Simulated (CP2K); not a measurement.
# Inner-shell spectrum of azomethane

Wanted: line positions and strengths at the N K edge of azomethane.

Main program and level: CP2K 2026.2; linear-response TDDFT with core-valence separation, all-electron GAPW.

This is a report of a sequence of runs, with most program output left out.

**1. Starting point**

Bond lengths: C1–N2 1.463 Å, N2–N3 1.248 Å, N3–C4 1.463 Å, C1–H5 1.095 Å, C1–H6 1.094 Å, C1–H7 1.095 Å, C4–H8 1.095 Å, C4–H9 1.094 Å, C4–H10 1.095 Å. Angles: C1–N2–N3 111.8°, N2–C1–H5 111.0°, N2–C1–H6 109.3°, N2–C1–H7 111.0°, H5–C1–H6 108.1°, H5–C1–H7 109.2°, H6–C1–H7 108.1°, N2–N3–C4 111.8°, N3–C4–H8 111.0°, N3–C4–H9 109.3°, N3–C4–H10 111.0°, H8–C4–H9 108.1°, H8–C4–H10 109.2°, H9–C4–H10 108.1°.

**2. Geometry**

The start structure is a rough guess, built from the bonding pattern.

Contents of run.inp:

```
&GLOBAL
  PROJECT mol
  RUN_TYPE GEO_OPT
  PRINT_LEVEL LOW
  PREFERRED_DIAG_LIBRARY SCALAPACK
&END GLOBAL
&MOTION
  &GEO_OPT
    OPTIMIZER BFGS
    MAX_ITER 60
    MAX_FORCE 6.0E-4
    MAX_DR 6.0E-3
    RMS_DR 3.0E-3
  &END GEO_OPT
&END MOTION
&FORCE_EVAL
  &DFT
    BASIS_SET_FILE_NAME BASIS_MOLOPT_UZH
    POTENTIAL_FILE_NAME POTENTIAL_UZH
    CHARGE 0
    &MGRID
      CUTOFF 320
      REL_CUTOFF 40
    &END MGRID
    &SCF
      EPS_SCF 1.0E-6
      MAX_SCF 60
    &END SCF
    &XC
      &XC_FUNCTIONAL PBE
      &END XC_FUNCTIONAL
    &END XC
  &END DFT
  &SUBSYS
    &CELL
      ABC 12 12 12
      PERIODIC XYZ
    &END CELL
    &TOPOLOGY
      &CENTER_COORDINATES
      &END CENTER_COORDINATES
    &END TOPOLOGY
    &COORD
      C     1.763500   -0.148600   -0.275900
      N     0.326500   -0.420900   -0.325000
      N    -0.326500    0.420900    0.325000
      C    -1.763500    0.148600    0.275900
      H     1.992200    0.831700   -0.707100
      H     2.294800   -0.908200   -0.856700
      H     2.135000   -0.185400    0.753600
      H    -2.135000    0.185400   -0.753600
      H    -2.294800    0.908200    0.856700
      H    -1.992200   -0.831700    0.707100
    &END COORD
    &KIND C
      BASIS_SET TZV2P-MOLOPT-PBE-GTH-q4
      POTENTIAL GTH-PBE-q4
    &END KIND
    &KIND N
      BASIS_SET TZV2P-MOLOPT-PBE-GTH-q5
      POTENTIAL GTH-PBE-q5
    &END KIND
    &KIND H
      BASIS_SET TZV2P-MOLOPT-PBE-GTH-q1
      POTENTIAL GTH-PBE-q1
    &END KIND
  &END SUBSYS
&END FORCE_EVAL
```

Started as:

```
> OMP_NUM_THREADS=4 cp2k.psmp -i run.inp -o run.out
```

The job ended after 50 s (4 threads of Arm Neoverse V1, shared host; peak memory 1.1 GiB).

The optimisation converged. Bond lengths (Å): C1–N2 1.478, N2–N3 1.245, N3–C4 1.478, C–H 1.095 to 1.099.

**3. N K edge, PBEh(45%), aug-cc-pVDZ**

One atom of each bonding pattern is excited: N2 (bonded to C and N), counted 2 times.

Contents of run.inp:

```
&GLOBAL
  PROJECT mol
  RUN_TYPE ENERGY
  PRINT_LEVEL LOW
  PREFERRED_DIAG_LIBRARY SCALAPACK
&END GLOBAL
&FORCE_EVAL
  &DFT
    BASIS_SET_FILE_NAME EMSL_BASIS_SETS
    POTENTIAL_FILE_NAME POTENTIAL
    AUTO_BASIS RI_XAS MEDIUM
    CHARGE 0
    &MGRID
      CUTOFF 300
      REL_CUTOFF 50
      NGRIDS 5
    &END MGRID
    &QS
      METHOD GAPW
    &END QS
    &POISSON
      PERIODIC NONE
      PSOLVER WAVELET
    &END POISSON
    &SCF
      SCF_GUESS ATOMIC
      EPS_SCF 1.0E-07
      MAX_SCF 60
    &END SCF
    &XC
      &XC_FUNCTIONAL
        &HYB_GGA_XC_PBEH
          _BETA 0.45
        &END HYB_GGA_XC_PBEH
      &END XC_FUNCTIONAL
      &HF
        FRACTION 0.45
        &MEMORY
          MAX_MEMORY 6000
        &END MEMORY
      &END HF
    &END XC
    &XAS_TDP
      &DONOR_STATES
        DEFINE_EXCITED BY_INDEX
        ATOM_LIST 2
        STATE_TYPES 1s
        N_SEARCH 4
        LOCALIZE
      &END DONOR_STATES
      TAMM_DANCOFF T
      N_EXCITED 30
      GRID N 150 200
      &KERNEL
        RI_REGION 3
        &XC_FUNCTIONAL
          &HYB_GGA_XC_PBEH
            _BETA 0.45
          &END HYB_GGA_XC_PBEH
        &END XC_FUNCTIONAL
        &EXACT_EXCHANGE
          FRACTION 0.45
        &END EXACT_EXCHANGE
      &END KERNEL
    &END XAS_TDP
    &LOCALIZE
    &END LOCALIZE
  &END DFT
  &SUBSYS
    &CELL
      ABC 13 13 13
      PERIODIC NONE
    &END CELL
    &TOPOLOGY
      &CENTER_COORDINATES
      &END CENTER_COORDINATES
    &END TOPOLOGY
    &COORD
      C     1.778473   -0.151136   -0.281670
      N     0.325116   -0.417049   -0.328693
      N    -0.325116    0.417049    0.328693
      C    -1.778473    0.151136    0.281670
      H     1.994277    0.841710   -0.700804
      H     2.292034   -0.920875   -0.867137
      H     2.134943   -0.173985    0.758030
      H    -2.134943    0.173985   -0.758030
      H    -2.292034    0.920875    0.867137
      H    -1.994277   -0.841710    0.700804
    &END COORD
    &KIND C
      BASIS_SET aug-cc-pVDZ
      POTENTIAL ALL
    &END KIND
    &KIND N
      BASIS_SET aug-cc-pVDZ
      POTENTIAL ALL
    &END KIND
    &KIND H
      BASIS_SET aug-cc-pVDZ
      POTENTIAL ALL
    &END KIND
  &END SUBSYS
&END FORCE_EVAL
```

Elapsed: 33 s, on 4 threads; peak memory 1.7 GiB.

146 basis functions. The leading line of an atom is its first one with 35 % of the strongest within 2.5 eV of its lowest line over the strength cut. The first lines with a strength over 0.0015, states within 0.01 eV together:

| atom | energy (eV) | states | strength, one atom |
| --- | --- | --- | --- |
| N2 (bonded to C and N), 2 alike | 394.45 | 1 | 0.0586 |
|  | 400.34 | 1 | 0.0037 |
|  | 400.82 | 1 | 0.0076 |
|  | 401.44 | 1 | 0.0098 |
|  | 402.31 | 1 | 0.0080 |
|  | 402.88 | 1 | 0.0017 |
|  | 402.94 | 1 | 0.0034 |

On this uncorrected scale the thresholds (GW2X ionisation energy less its shift, from the run below) lie at N2 401.9 eV; lines above them are discretised continuum.

Broadened with Gaussians of full width 0.5 eV, alike atoms added (oscillator strength per eV; rows of zeros left out):

| E (eV) | sum |
| --- | --- |
| 393.75 | 0.001 |
| 394.00 | 0.022 |
| 394.25 | 0.139 |
| 394.50 | 0.215 |
| 394.75 | 0.083 |
| 395.00 | 0.008 |
| 400.00 | 0.004 |
| 400.25 | 0.014 |
| 400.50 | 0.020 |
| 400.75 | 0.030 |
| 401.00 | 0.027 |
| 401.25 | 0.034 |
| 401.50 | 0.040 |
| 401.75 | 0.018 |
| 402.00 | 0.017 |
| 402.25 | 0.031 |
| 402.50 | 0.024 |
| 402.75 | 0.029 |
| 403.00 | 0.057 |
| 403.25 | 0.041 |
| 403.50 | 0.019 |
| 403.75 | 0.017 |
| 404.00 | 0.024 |
| 404.25 | 0.031 |
| 404.50 | 0.027 |
| 404.75 | 0.018 |
| 405.00 | 0.007 |
| 405.25 | 0.002 |
| 405.50 | 0.004 |
| 405.75 | 0.029 |
| 406.00 | 0.055 |
| 406.25 | 0.030 |
| 406.50 | 0.032 |
| 406.75 | 0.065 |
| 407.00 | 0.042 |
| 407.25 | 0.011 |
| 407.50 | 0.016 |
| 407.75 | 0.023 |

**4. GW2X correction, N K edge**

Changed: GW2X switched on. The orbitals of the earlier run with this functional and basis are copied in, so most of the SCF is skipped.

Changes to run.inp since step 3:

```diff
@@ -25,3 +25,3 @@
     &SCF
-      SCF_GUESS ATOMIC
+      SCF_GUESS RESTART
       EPS_SCF 1.0E-07
@@ -64,2 +64,4 @@
       &END KERNEL
+      &GW2X
+      &END GW2X
     &END XAS_TDP
```

Wall time 11 s (4 threads); peak memory 1.7 GiB.

The closing ENERGY line (-188.080 Ha) differs from the SCF total energy (-189.082 Ha); it is printed after the GW2X step and isn't used here.

Against PBEh(45%) in aug-cc-pVDZ, the leading line moves by +5.40 eV, to 399.85 eV.

```csv
atom,GW2X shift (eV),core ionisation energy (eV),leading line (eV),term value (eV)
N2,5.40,407.29,399.85,7.44
```

**5. Another functional, N K edge**

Changed: functional from PBEh(45%) to PBE0.

Changes to run.inp since step 3:

```diff
@@ -32,3 +32,2 @@
         &HYB_GGA_XC_PBEH
-          _BETA 0.45
         &END HYB_GGA_XC_PBEH
@@ -36,3 +35,3 @@
       &HF
-        FRACTION 0.45
+        FRACTION 0.25
         &MEMORY
@@ -57,3 +56,2 @@
           &HYB_GGA_XC_PBEH
-            _BETA 0.45
           &END HYB_GGA_XC_PBEH
@@ -61,3 +59,3 @@
         &EXACT_EXCHANGE
-          FRACTION 0.45
+          FRACTION 0.25
         &END EXACT_EXCHANGE
```

Wall time 33 s (4 threads); peak memory 1.7 GiB; 84 s of CPU time.

Against PBEh(45%) in aug-cc-pVDZ, the leading line moves by -6.24 eV, to 388.21 eV; the strength of N2's goes from 0.0586 to 0.0489. The next line of N2 over the strength cut lies 4.03 eV higher, against 5.89.

**6. Another basis, N K edge**

Changed: basis from aug-cc-pVDZ to 6-311G**.

Changes to run.inp since step 3:

```diff
@@ -90,3 +90,3 @@
     &KIND C
-      BASIS_SET aug-cc-pVDZ
+      BASIS_SET 6-311G**
       POTENTIAL ALL
@@ -94,3 +94,3 @@
     &KIND N
-      BASIS_SET aug-cc-pVDZ
+      BASIS_SET 6-311G**
       POTENTIAL ALL
@@ -98,3 +98,3 @@
     &KIND H
-      BASIS_SET aug-cc-pVDZ
+      BASIS_SET 6-311G**
       POTENTIAL ALL
```

Run time: 25 s. Hardware: 4 threads; peak memory 1.4 GiB.

Against PBEh(45%) in aug-cc-pVDZ, the leading line moves by -0.52 eV, to 393.93 eV. The next line of N2 over the strength cut lies 7.20 eV higher, against 5.89.

```csv
atom,energy (eV),states,"strength, one atom"
"N2 (bonded to C and N), 2 alike",393.93,1,0.0606
,401.13,1,0.0324
,401.45,1,0.0041
,402.01,1,0.0080
```

**7. Full TDDFT, N K edge**

Changed: the Tamm–Dancoff approximation dropped. The orbitals of the earlier run with this functional and basis are copied in, so most of the SCF is skipped.

Changes to run.inp since step 3:

```diff
@@ -25,3 +25,3 @@
     &SCF
-      SCF_GUESS ATOMIC
+      SCF_GUESS RESTART
       EPS_SCF 1.0E-07
@@ -50,3 +50,3 @@
       &END DONOR_STATES
-      TAMM_DANCOFF T
+      TAMM_DANCOFF F
       N_EXCITED 30
```

Elapsed: 10 s, on 4 threads; peak memory 1.7 GiB; 26 s of CPU time.

Against PBEh(45%) in aug-cc-pVDZ, the leading lines stay where they were.

**8. Scalar relativity, N K edge**

Changed: relativity from none to ZORA.

Changes to run.inp since step 3:

```diff
@@ -29,2 +29,7 @@
     &END SCF
+    &RELATIVISTIC
+      METHOD ZORA
+      ZORA_TYPE MP
+      TRANSFORMATION ATOM
+    &END RELATIVISTIC
     &XC
```

Run time: 32 s. Hardware: 4 threads; peak memory 1.7 GiB.

Against PBEh(45%) in aug-cc-pVDZ, the leading line moves by +0.56 eV, to 395.01 eV.

**9. A changed run, N K edge**

In this try the input is made faulty on purpose, to show what that does.

Changes to run.inp since step 3:

```diff
@@ -27,3 +27,3 @@
       EPS_SCF 1.0E-07
-      MAX_SCF 60
+      MAX_SCF 3
     &END SCF
```

The job ended after 11 s (4 threads; peak memory 1.6 GiB).

The fault put into the input: the SCF is cut at three steps.

**10. The N K edge level by level**

| level | exact exchange (%) | N2 (eV) |
| --- | --- | --- |
| PBE0 | 25 | 388.21 |
| PBEh(45%) | 45 | 394.45 |
| PBEh(45%) + GW2X | 45 | 399.85 |

Leading lines.

**11. Results**

```json
{
  "N 1s ionisation energy, PBEh(45%) + GW2X": "N2 407.29 eV",
  "N K edge, leading lines, PBEh(45%) + GW2X": "N2 399.85 eV"
}
```

In words: ZORA raises the N K line by 0.56 eV in this basis. At the N K edge the leading line of N2 moves from 388.2 eV (PBE0) to 394.4 eV (PBEh(45%)); with GW2X it lies at 399.9 eV (PBEh(45%)). Lines are vertical, at one geometry, with no vibrational structure. GW2X ionisation energies and lines can be off by 1 to 2 eV either way, and a good line position may hide errors that cancel. These values hold no scalar relativity, about 0.2 eV for N 1s. Rydberg lines, and the discretised continuum above threshold, depend on the basis and the box.

[Logs are printed without paths, hosts, clocks, repeated set-up lines and the standing remarks that a program may print on its own settings, such as how far it seeks lower states.]

[Hosts, paths, dates, database ids (printed as entryN), source tags and the programs' standing remarks are cut or masked in the printed files.]
